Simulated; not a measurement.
**Na on Zr(0001): change of the work function**

How does Na on the fcc site change the work function of Zr(0001) as the layer fills?

Program: an electronic-structure code. Level of theory: plane-wave DFT, PBE, built-in PAW. Results are calculated unless marked as measured.

## Step 1: Starting point

The cell holds 4 atoms: 4 Zr. Its edges and angles: a = 3.230 Å, b = 3.230 Å, c = 25.718 Å, α = 90.0°, β = 90.0°, γ = 60.0°. Vacuum lies along c.

## Step 2: The clean slab

The bare slab comes first, as the zero from which every change is counted. The two lowest layers are held at bulk places and the upper ones relax. The dipole correction removes the false field that a one-sided slab makes across the periodic vacuum, so each face gets a flat vacuum level of its own.

Contents of input.yaml:

```yaml
crystal:
  lattice:
    - [3.23, 0.0, 0.0]
    - [1.615, 2.7972620542, 0.0]
    - [0.0, 0.0, 25.718085]
  atoms:
    - { symbol: Zr, position: [0.6666666667, 0.6666666667, 0.3499482951] }
    - { symbol: Zr, position: [0.0, 0.0, 0.449982765] }
    - { symbol: Zr, position: [0.6666666667, 0.6666666667, 0.550017235] }
    - { symbol: Zr, position: [0.0, 0.0, 0.6500517049] }
kpoints:
  mp_grid: { grid: [12, 12, 1] }
hamiltonian:
  xc: pbe
scf:
  occupations: { method: fermi_dirac, width: 0.1 }
  convergence: { dr2_threshold: 1.0e-08 }
efield:
  axis: 3
  dipole_correction: true
  ramp_position: 0.97
  ramp_width: 0.06
relax:
  f_tol: 0.02
  max_steps: 60
  constraints: [{ sites: [0, 1] }]
output:
  write_potential: true
  write_density: true
  volumetric_format: npy
```

The run is started by

```bash
$ dft run input.yaml --threads 4 --pin off --max-ram 16384MiB --backend cpu --events-out ev --progress --plain --runs-dir out
```

Numbers of over 12 decimals in the logs are rounded to 6 here.

The program printed:

```text
Engine: dft, aarch64-unknown-linux-gnu
Pseudopotentials: kind: paw
Pseudopotential: Zr, paw, valence charge 12, recommended cutoff 420 eV (normal), Zr.paw
Functional definition: PBE
  parameter kappa = 0.804
  parameter beta = 0.066725
  exchange = pbe_x(kappa = kappa, mu = beta*pi^2/3)
  correlation = pbe_c(beta = beta)
Crystal: 4 atoms, lattice volume = 232.367 Å³
Basis set: ecut = 420 eV, 4609 PW (Γ), exchange–correlation on 48×48×360 points (8 copies of the dense FFT grid, shifted against one another)
Bands: 29, of which v1, the nominal top of the filled ones, is band 24 counted from 1 (23 counted from 0)
Symmetry: 6 space group operations
k-points: 19 of 144 (time reversal used)
Non-local potential: Zr, projectors of the file, l = 0: 3, l = 1: 2, l = 2: 2, l = 3: 2
PAW form: soft (Blöchl's): semilocal exchange-correlation on the pseudo side does not see the compensation charge
PAW one-centre angular grid: Zr, 590 points (default); XC on 64 Gauss nodes
Initial density: superposition of atomic densities (neutral atoms: chi_scale 0, normalization atom), corrected by the library's trained network
Initial wavefunctions: pseudopotential atomic-orbital guess
Functional: x = pbe(κ = 0.804, μ = 0.219515), c = pbe(β = 0.066725)
SCF iter   1: F=—  HF=-16733.557492 eV  |F-HF|=—  |Δ(HF+E_count)|=         —  Δρ=4.44e-3  dr2=5.33e-1  ethr=1.77e-3  p=-0.000 e·Å  D=-3.08e-14 V/Å  ΔV_dip=0.00 eV  dr2_dipole=1.07e-7  V_vac-E_F(+/−)=4.13/4.13 eV  ⟨swp⟩=5.6  Hψ=5350  notcnv=0
efield: sawtooth ramp at fractional position 0.9700 (set: `efield.ramp_position`, or a place that a band, a saddle search or an elastic batch's reference lends), width 0.0600; the density the first Hamiltonian is built on has a dipole p = -0.000 e·Å; the dipole correction subtracts the counter field D = -3.08e-14 V/Å, which shifts the + side's vacuum level by +0.00 eV against the − side's; the planar-averaged density in the ramp window peaks in size at 2.6e-5 e/Å³
automatic band count: the SCF goes on with 34 bands, as 29 were too few: the levels above may hold too much charge
preconditioner: auto → LDOS  [metal: Δε(μ)=0.039 eV  Ē_g=3.166 eV  σ=0.100 eV  W_gap=0.10  n_scr=16 (ndim 8)  ℏωp=9.7 eV  f_vac=0.521  D(μ)=7.16/eV (n_scr^D=48)  β→1.0]
SCF iter   2: F=—  HF=-16733.547518 eV  |F-HF|=—  |Δ(HF+E_count)|=   9.97e-3  Δρ=1.07e-3  dr2=7.25e-3  ethr=1.11e-3  p=0.000 e·Å  D=1.44e-5 V/Å  ΔV_dip=-0.00 eV  dr2_dipole=5.05e-9  V_vac-E_F(+/−)=4.15/4.15 eV  ⟨swp⟩=1.6  Hψ=814  notcnv=0
SCF iter   3: F=—  HF=-16733.548011 eV  |F-HF|=—  |Δ(HF+E_count)|=   4.93e-4  Δρ=4.15e-4  dr2=2.47e-3  ethr=1.51e-5  p=0.000 e·Å  D=3.77e-6 V/Å  ΔV_dip=-0.00 eV  dr2_dipole=2.22e-8  V_vac-E_F(+/−)=4.17/4.17 eV  ⟨swp⟩=2.7  Hψ=1033  notcnv=0
SCF iter   4: F=—  HF=-16733.548012 eV  |F-HF|=—  |Δ(HF+E_count)|=   1.52e-6  Δρ=1.52e-4  dr2=1.70e-4  ethr=5.15e-6  p=0.000 e·Å  D=2.33e-6 V/Å  ΔV_dip=-0.00 eV  dr2_dipole=5.95e-9  V_vac-E_F(+/−)=4.17/4.17 eV  ⟨swp⟩=1.5  Hψ=817  notcnv=0
SCF iter   5: F=—  HF=-16733.548028 eV  |F-HF|=—  |Δ(HF+E_count)|=   1.60e-5  Δρ=4.96e-5  dr2=8.65e-6  ethr=3.55e-7  p=0.000 e·Å  D=5.99e-7 V/Å  ΔV_dip=-0.00 eV  dr2_dipole=1.25e-10  V_vac-E_F(+/−)=4.18/4.18 eV  ⟨swp⟩=2.2  Hψ=881  notcnv=0
SCF iter   6: F=—  HF=-16733.547888 eV  |F-HF|=—  |Δ(HF+E_count)|=   1.41e-4  Δρ=1.68e-5  dr2=1.31e-6  ethr=1.80e-8  p=0.000 e·Å  D=4.17e-7 V/Å  ΔV_dip=-0.00 eV  dr2_dipole=6.41e-11  V_vac-E_F(+/−)=4.18/4.18 eV  ⟨swp⟩=2.1  Hψ=956  notcnv=0
SCF iter   7: F=—  HF=-16733.547888 eV  |F-HF|=—  |Δ(HF+E_count)|=   6.91e-7  Δρ=5.91e-6  dr2=1.27e-7  ethr=2.73e-9  p=0.000 e·Å  D=1.54e-7 V/Å  ΔV_dip=-0.00 eV  dr2_dipole=2.77e-11  V_vac-E_F(+/−)=4.18/4.18 eV  ⟨swp⟩=2.0  Hψ=906  notcnv=0
SCF iter   8: F=-16733.547888 eV  HF=-16733.547888 eV  |F-HF|=4.81e-8  |Δ(HF+E_count)|=   6.78e-8  Δρ=1.61e-6  dr2=6.81e-9  ethr=2.08e-11  p=0.000 e·Å  D=8.39e-8 V/Å  ΔV_dip=-0.00 eV  dr2_dipole=3.85e-12  V_vac-E_F(+/−)=4.18/4.18 eV  ⟨swp⟩=7.9  Hψ=4633  notcnv=0
SCF 1 converged in 8 iterations: F = -16733.547888 eV  dr2 = 6.81e-9
  greatest PAW one-centre occupation: 0.996 electrons in one spin orbital (limit 2), on the Zr atom at site 0 (counted from 0), in its partial waves of l = 0
relax step   1: F+E_penalty+E_count = -16733.54788850 eV  Δ(F+E_penalty+E_count) = +0.000e0 eV  max|allowed force component| = 6.086e-1 eV/Å  Δτ_max = 0.0000 Å  (8 SCF iters, accepted)
Bands: 34, of which v1, the nominal top of the filled ones, is band 24 counted from 1 (23 counted from 0)
Initial density: handed on by an earlier stage of this run
Initial wavefunctions: those handed on with the density
SCF iter   1: F=—  HF=-16733.682250 eV  |F-HF|=—  |Δ(HF+E_count)|=         —  Δρ=8.16e-3  dr2=2.95e0  ethr=3.10e-3  p=0.000 e·Å  D=2.63e-8 V/Å  ΔV_dip=-0.00 eV  dr2_dipole=4.96e-1  V_vac-E_F(+/−)=4.17/4.17 eV  ⟨swp⟩=3.9  Hψ=1617  notcnv=1
efield: sawtooth ramp at fractional position 0.9700 (set: `efield.ramp_position`, or a place that a band, a saddle search or an elastic batch's reference lends), width 0.0600; the density the first Hamiltonian is built on has a dipole p = 0.000 e·Å; the dipole correction subtracts the counter field D = 2.63e-8 V/Å, which shifts the + side's vacuum level by -0.00 eV against the − side's; the planar-averaged density in the ramp window peaks in size at 6.6e-7 e/Å³
preconditioner: auto → LDOS  [metal: Δε(μ)=0.013 eV  Ē_g=3.209 eV  σ=0.100 eV  W_gap=0.03  n_scr=16 (ndim 8)  ℏωp=9.7 eV  f_vac=0.523  D(μ)=6.61/eV (n_scr^D=36)  β→1.0]
SCF iter   2: F=—  HF=-16733.583618 eV  |F-HF|=—  |Δ(HF+E_count)|=   9.86e-2  Δρ=3.85e-3  dr2=1.51e-1  ethr=3.10e-3  p=0.006 e·Å  D=4.52e-3 V/Å  ΔV_dip=-0.12 eV  dr2_dipole=7.53e-3  V_vac-E_F(+/−)=4.08/4.19 eV  ⟨swp⟩=2.1  Hψ=1007  notcnv=0
SCF iter   3: F=—  HF=-16733.575182 eV  |F-HF|=—  |Δ(HF+E_count)|=   8.44e-3  Δρ=1.72e-3  dr2=3.30e-2  ethr=3.14e-4  p=0.002 e·Å  D=1.91e-3 V/Å  ΔV_dip=-0.05 eV  dr2_dipole=1.60e-3  V_vac-E_F(+/−)=4.14/4.19 eV  ⟨swp⟩=2.1  Hψ=1085  notcnv=0
SCF iter   4: F=—  HF=-16733.570450 eV  |F-HF|=—  |Δ(HF+E_count)|=   4.73e-3  Δρ=3.20e-4  dr2=1.62e-3  ethr=6.87e-5  p=0.003 e·Å  D=2.32e-3 V/Å  ΔV_dip=-0.06 eV  dr2_dipole=6.30e-4  V_vac-E_F(+/−)=4.12/4.18 eV  ⟨swp⟩=2.2  Hψ=884  notcnv=0
SCF iter   5: F=—  HF=-16733.570491 eV  |F-HF|=—  |Δ(HF+E_count)|=   4.15e-5  Δρ=8.70e-5  dr2=4.19e-5  ethr=3.38e-6  p=0.003 e·Å  D=2.22e-3 V/Å  ΔV_dip=-0.06 eV  dr2_dipole=8.73e-12  V_vac-E_F(+/−)=4.13/4.18 eV  ⟨swp⟩=1.8  Hψ=842  notcnv=0
[...]
SCF iter   2: F=—  HF=-16733.588226 eV  |F-HF|=—  |Δ(HF+E_count)|=   1.75e-2  Δρ=1.52e-3  dr2=1.85e-2  ethr=1.00e-3  p=0.000 e·Å  D=1.96e-4 V/Å  ΔV_dip=-0.01 eV  dr2_dipole=1.41e-3  V_vac-E_F(+/−)=4.18/4.18 eV  ⟨swp⟩=2.1  Hψ=746  notcnv=0
SCF iter   3: F=—  HF=-16733.587671 eV  |F-HF|=—  |Δ(HF+E_count)|=   5.55e-4  Δρ=9.07e-4  dr2=7.70e-3  ethr=3.86e-5  p=0.002 e·Å  D=1.21e-3 V/Å  ΔV_dip=-0.03 eV  dr2_dipole=1.55e-4  V_vac-E_F(+/−)=4.15/4.18 eV  ⟨swp⟩=2.0  Hψ=1095  notcnv=0
SCF iter   4: F=—  HF=-16733.586446 eV  |F-HF|=—  |Δ(HF+E_count)|=   1.23e-3  Δρ=2.74e-4  dr2=8.39e-4  ethr=1.60e-5  p=0.001 e·Å  D=8.17e-4 V/Å  ΔV_dip=-0.02 eV  dr2_dipole=2.72e-5  V_vac-E_F(+/−)=4.16/4.18 eV  ⟨swp⟩=2.4  Hψ=905  notcnv=0
SCF iter   5: F=—  HF=-16733.586352 eV  |F-HF|=—  |Δ(HF+E_count)|=   9.43e-5  Δρ=8.20e-5  dr2=6.18e-5  ethr=1.75e-6  p=0.001 e·Å  D=5.20e-4 V/Å  ΔV_dip=-0.01 eV  dr2_dipole=1.67e-7  V_vac-E_F(+/−)=4.17/4.18 eV  ⟨swp⟩=2.2  Hψ=858  notcnv=0
SCF iter   6: F=—  HF=-16733.586339 eV  |F-HF|=—  |Δ(HF+E_count)|=   1.30e-5  Δρ=1.74e-5  dr2=2.75e-6  ethr=1.29e-7  p=0.001 e·Å  D=4.48e-4 V/Å  ΔV_dip=-0.01 eV  dr2_dipole=4.52e-8  V_vac-E_F(+/−)=4.17/4.18 eV  ⟨swp⟩=2.4  Hψ=943  notcnv=0
SCF iter   7: F=—  HF=-16733.586204 eV  |F-HF|=—  |Δ(HF+E_count)|=   1.35e-4  Δρ=3.61e-6  dr2=7.09e-8  ethr=5.73e-9  p=0.001 e·Å  D=4.12e-4 V/Å  ΔV_dip=-0.01 eV  dr2_dipole=1.38e-8  V_vac-E_F(+/−)=4.17/4.18 eV  ⟨swp⟩=2.2  Hψ=939  notcnv=0
SCF iter   8: F=-16733.586204 eV  HF=-16733.586204 eV  |F-HF|=4.09e-9  |Δ(HF+E_count)|=   3.16e-8  Δρ=1.22e-6  dr2=9.28e-9  ethr=2.08e-11  p=0.001 e·Å  D=4.07e-4 V/Å  ΔV_dip=-0.01 eV  dr2_dipole=1.17e-9  V_vac-E_F(+/−)=4.17/4.18 eV  ⟨swp⟩=9.7  Hψ=4356  notcnv=0
SCF 3 converged in 8 iterations: F = -16733.586204 eV  dr2 = 9.28e-9
relax step   3: F+E_penalty+E_count = -16733.58620364 eV  Δ(F+E_penalty+E_count) = -1.585e-2 eV  max|allowed force component| = 5.321e-2 eV/Å  Δτ_max = 0.0631 Å  (8 SCF iters, accepted)
SCF iter   1: F=—  HF=-16733.587053 eV  |F-HF|=—  |Δ(HF+E_count)|=         —  Δρ=4.83e-4  dr2=5.16e-3  ethr=3.16e-4  p=0.001 e·Å  D=4.07e-4 V/Å  ΔV_dip=-0.01 eV  dr2_dipole=1.05e-5  V_vac-E_F(+/−)=4.17/4.18 eV  ⟨swp⟩=2.0  Hψ=1029  notcnv=0
efield: sawtooth ramp at fractional position 0.9700 (set: `efield.ramp_position`, or a place that a band, a saddle search or an elastic batch's reference lends), width 0.0600; the density the first Hamiltonian is built on has a dipole p = 0.001 e·Å; the dipole correction subtracts the counter field D = 4.07e-4 V/Å, which shifts the + side's vacuum level by -0.01 eV against the − side's; the planar-averaged density in the ramp window peaks in size at 5.7e-7 e/Å³
preconditioner: auto → LDOS  [metal: Δε(μ)=0.004 eV  Ē_g=3.183 eV  σ=0.100 eV  W_gap=0.01  n_scr=16 (ndim 8)  ℏωp=9.7 eV  f_vac=0.522  D(μ)=6.82/eV (n_scr^D=48)  β→1.0]
SCF iter   2: F=—  HF=-16733.586760 eV  |F-HF|=—  |Δ(HF+E_count)|=   2.92e-4  Δρ=2.72e-4  dr2=1.00e-3  ethr=1.08e-5  p=0.001 e·Å  D=9.51e-4 V/Å  ΔV_dip=-0.02 eV  dr2_dipole=2.26e-5  V_vac-E_F(+/−)=4.15/4.18 eV  ⟨swp⟩=2.1  Hψ=911  notcnv=0
SCF iter   3: F=—  HF=-16733.586702 eV  |F-HF|=—  |Δ(HF+E_count)|=   5.86e-5  Δρ=8.73e-5  dr2=6.36e-5  ethr=2.09e-6  p=0.001 e·Å  D=6.71e-4 V/Å  ΔV_dip=-0.02 eV  dr2_dipole=7.28e-7  V_vac-E_F(+/−)=4.16/4.18 eV  ⟨swp⟩=2.1  Hψ=839  notcnv=0
SCF iter   4: F=—  HF=-16733.586682 eV  |F-HF|=—  |Δ(HF+E_count)|=   1.96e-5  Δρ=2.43e-5  dr2=2.38e-6  ethr=1.32e-7  p=0.001 e·Å  D=6.62e-4 V/Å  ΔV_dip=-0.02 eV  dr2_dipole=5.94e-9  V_vac-E_F(+/−)=4.16/4.18 eV  ⟨swp⟩=2.1  Hψ=1056  notcnv=0
SCF iter   5: F=—  HF=-16733.586552 eV  |F-HF|=—  |Δ(HF+E_count)|=   1.30e-4  Δρ=6.36e-6  dr2=2.66e-7  ethr=4.97e-9  p=0.001 e·Å  D=6.28e-4 V/Å  ΔV_dip=-0.02 eV  dr2_dipole=1.02e-11  V_vac-E_F(+/−)=4.16/4.18 eV  ⟨swp⟩=2.1  Hψ=870  notcnv=0
SCF iter   6: F=—  HF=-16733.586552 eV  |F-HF|=—  |Δ(HF+E_count)|=   9.85e-8  Δρ=2.51e-6  dr2=6.71e-8  ethr=5.53e-10  p=0.001 e·Å  D=6.03e-4 V/Å  ΔV_dip=-0.02 eV  dr2_dipole=4.48e-9  V_vac-E_F(+/−)=4.16/4.18 eV  ⟨swp⟩=2.4  Hψ=942  notcnv=0
SCF iter   7: F=-16733.586552 eV  HF=-16733.586552 eV  |F-HF|=1.46e-9  |Δ(HF+E_count)|=   6.63e-9  Δρ=9.70e-7  dr2=6.97e-9  ethr=2.08e-11  p=0.001 e·Å  D=5.86e-4 V/Å  ΔV_dip=-0.02 eV  dr2_dipole=4.64e-10  V_vac-E_F(+/−)=4.16/4.18 eV  ⟨swp⟩=6.9  Hψ=4304  notcnv=0
SCF 4 converged in 7 iterations: F = -16733.586552 eV  dr2 = 6.97e-9
relax step   4: F+E_penalty+E_count = -16733.58655243 eV  Δ(F+E_penalty+E_count) = -3.488e-4 eV  max|allowed force component| = 8.148e-3 eV/Å  Δτ_max = 0.0117 Å  (7 SCF iters, accepted)
NSCF: frozen V_eff on 19 k-points
the band table was solved once a step of the walk had ended and its energy, with any forces and stress, was formed, with the checks that follow a solve (2926 applications of the Hamiltonian). They found nothing against the state; the energy, forces and stress were not computed again (output.eigenvalues in the input reference)
WARN: The input density's exchange-correlation potential varies sharply where the density is thin. Do not read a vacuum level from v_tot or v_xc, or from such a field of the output density. On a cell that repeats whose density bears no net charge and no dipole along the vacuum's axis use v_es (v_loc + v_h of the components); under efield.dipole_correction with no amplitude use v_es + v_field, which holds any external [...]
SCF converged after 7 iterations
Free energy (F): -16733.586552 eV
Harris-Foulkes:  -16733.586552 eV  (|F-HF|=1.46e-9)
Internal energy: -16733.365929 eV  (E = F + TS)
E sigma→0 (E₀):  -16733.476241 eV
Entropy (-TS):   -0.220623 eV (-55.156 meV/atom)
Fermi energy:    3.221640 eV
Dipole field:    D = 0.000559 V/Å  (p = 0.000718 e·Å, saw-weighted, corrected)
Work function:   Φ+ = 4.1653 eV   Φ− = 4.1797 eV
Levels:          The Fermi level and band energies are counted from a zero that moves with the ramp; work functions are not
--- Per-component energies (eV) ---
  E_band       = -903.791514
  E_kinetic    = 1326.002279
  E_local      = -39066.160198  (includes V_loc(G=0)·N_el)
  E_nonlocal   = 323.579393
  E_hartree    = 18796.930185
  E_xc         = -642.831300
  E_vxc        = -758.598660  (∫ρ·V_xc dr)
  E_paw        = -11816.668412  (= ΣΔE_a)
  E_vpaw       = -322.475559  (= ΣTr[D̂ρ^β])
  E_aug_tail   = 0.000098  (compensation charges beyond the density's cutoff)
  E_efield     = 0.000000  (sawtooth field / dipole correction)
  E_vefield    = -0.000443  (∫n·V_field dr)
  E_ewald      = 14345.782025
  E_smearing   = -0.220623  (= −TS)
  E_closure    = 0.000000  (closes the sum)
  Σ components = -16733.586552   (vs F -16733.586552, Δ=0.00e0)
--- Forces (eV/Å), atoms counted from 1 ---
  atom   1  Zr     0.00000000    -0.00000000     0.45026778
  atom   2  Zr    -0.00000000     0.00000000    -0.44766616
  atom   3  Zr     0.00000000    -0.00000000    -0.00814794
  atom   4  Zr     0.00000000     0.00000000     0.00554617
  max |Σ_I F_I| component: 1.43e-7 eV/Å
--- Band table (eV; the first three rows and the last of 19) ---
  k-point 0: bands = [... 20 lower, 2.9732, 3.2750, 3.7893, 3.8564, 3.9939, 3.9939, 4.0865, 4.0865, ... 6 higher]
  k-point 1: bands = [... 20 lower, 2.8778, 3.2564, 3.5627, 3.6203, 3.8534, 3.9788, 4.1411, 4.2093, ... 6 higher]
  k-point 2: bands = [... 20 lower, 2.5727, 2.9194, 3.0801, 3.3553, 3.5026, 3.6525, 4.0458, 4.2786, ... 6 higher]
  k-point 18: bands = [... 20 lower, 2.1808, 2.4031, 2.4729, 3.2680, 3.2803, 3.3333, 3.3858, 3.4952, ... 6 higher]
--- Relaxed structure (4 steps of the walk, 4 accepted, 0 SCFs on fresh bases) ---
  F+E_penalty+E_count = -16733.58655243 eV   max|allowed force component| = 8.148e-3 eV/Å
  atoms:
    - { symbol: Zr, position: [0.666667, 0.666667, 0.3499482951] }
    - { symbol: Zr, position: [0.0, 0.0, 0.449982765] }
    - { symbol: Zr, position: [0.666667, 0.666667, 0.553889] }
    - { symbol: Zr, position: [-1.312544850788687e-18, -4.428137159959304e-19, 0.648750] }
```

Elapsed: 13 s, on 4 threads of Arm Neoverse V1, shared host; peak memory 0.58 GiB.

Relaxation path:

```tsv
step	energy less that of the first step (eV)	largest force component (eV/Å)
1	0.0000	0.6086
2	-0.0225	0.4689
3	-0.0383	0.0532
4	-0.0387	0.0081
```

The run keeps the 6 symmetry operations that it works with, so distortions that break them were not tested.

The atoms that moved most (Å):

```tsv
atom	dx	dy	dz	length
Zr3	0.000	0.000	0.100	0.100
Zr4	0.000	0.000	-0.033	0.033
```

Final coordinates:

```xyz
4
Lattice="3.2300 0.0000 0.0000 1.6150 2.7973 0.0000 0.0000 0.0000 25.7181" Properties=species:S:1:pos:R:3
Zr    3.2300    1.8648    9.0000
Zr    0.0000    0.0000   11.5727
Zr    3.2300    1.8648   14.2450
Zr    0.0000    0.0000   16.6846
```

Numbers from this step:

| Quantity | Value |
| --- | --- |
| energy at zero smearing | -16733.4762 eV |
| work function, upper face | 4.165 eV |
| dipole along the normal | 7.18e-4 e·Å |

Running mean over 2.573 Å of the planar mean; the ramp of the sawtooth is left out. Electron's electrostatic potential energy less the Fermi level against z:

```tsv
z (Å)	electron's electrostatic potential energy less the Fermi level (eV)
3.5	4.18
4.0	4.18
4.5	4.17
5.0	4.15
5.5	4.09
6.0	3.92
6.5	3.43
7.0	2.15
7.5	-1.01
8.0	-5.14
8.5	-7.74
9.0	-8.45
9.5	-8.43
10.0	-8.32
10.5	-8.28
11.0	-8.29
11.5	-8.29
12.0	-8.16
12.5	-7.78
13.0	-7.60
13.5	-7.92
14.0	-8.25
14.5	-8.50
15.0	-9.02
15.5	-9.34
16.0	-9.04
16.5	-8.65
17.0	-8.19
17.5	-6.36
18.0	-2.56
18.5	1.19
19.0	3.09
19.5	3.78
20.0	4.03
20.5	4.12
21.0	4.15
21.5	4.16
22.0	4.16
22.5	4.16
```

The relaxation took 4 steps and lowered the energy by 0.039 eV; the largest force on the free atoms ends at 0.0081 eV/Å.

The work function of the upper face is 4.17 eV.

[end of part 1 of 4]

[Logs are printed without paths, hosts, clocks, repeated set-up lines and the standing remarks that a program may print on its own settings, such as how far it seeks lower states.]

[Hosts, paths, dates, database ids (printed as entryN), source tags and the programs' standing remarks are cut or masked in the printed files.]

[Maps of the electrostatic potential energy from the program leave out the sawtooth potential of an applied field or a dipole correction, so their vacuum need not be flat; planar profiles and work functions include it.]
